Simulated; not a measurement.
Records of electronic-structure calculations.

```json
{"subject": "The puckered PAs monolayer under a gate", "lattice_ang": [[4.6738, 0.0, 0.0], [0.0, 3.4615, 0.0], [0.0, 0.0, 34.7192]], "atoms": [["P", 0.0813, 0.0, 0.469], ["As", 0.4187, 0.5, 0.4666], ["As", 0.9187, 0.0, 0.5334], ["P", 0.5813, 0.5, 0.531]], "method": "plane-wave DFT, r2SCAN-D4, built-in PAW (and 2 further levels or steps)", "program": "unnamed code", "settings_of_one_run": "cutoff 500 eV, 30×40×1 k-mesh, Fermi-Dirac occupations, smearing width 0.02585 eV, 1 layers, stack puckered PAs monolayer, gates one, above, added electrons 0, PAW set soft 2, distance from the layer to a gate 6 Å", "cost": "10 runs, 81 min in all on 4 threads of Arm Neoverse V1, shared host (the runs of this entry)", "notes": "The program’s warnings: xc potential rough in thin density. Spin-orbit coupling is left out.", "results": {"gap_with_uncharged_gates": "1.06 eV", "gate_voltage_at_6x1e13_holes_per_cm2": "-5.97 V", "fermi_level_shift_at_6x1e13_holes_per_cm2": "-0.78 eV", "gate_voltage_at_6x1e13_electrons_per_cm2": "+5.64 V", "fermi_level_shift_at_6x1e13_electrons_per_cm2": "+0.73 eV", "total_capacitance_near_4x1e13_holes_per_cm2": "1.76 µF/cm²", "mean_quantum_capacitance_near_4x1e13_holes_per_cm2": "40 µF/cm²"}}
```

[Logs are printed without paths, hosts, clocks, repeated set-up lines and the standing remarks that a program may print on its own settings, such as how far it seeks lower states.]

[Hosts, paths, dates, database ids (printed as entryN), source tags and the programs' standing remarks are cut or masked in the printed files.]

[Maps of the electrostatic potential energy from the program leave out the sawtooth potential of an applied field or a dipole correction, so their vacuum need not be flat; planar profiles and work functions include it.]
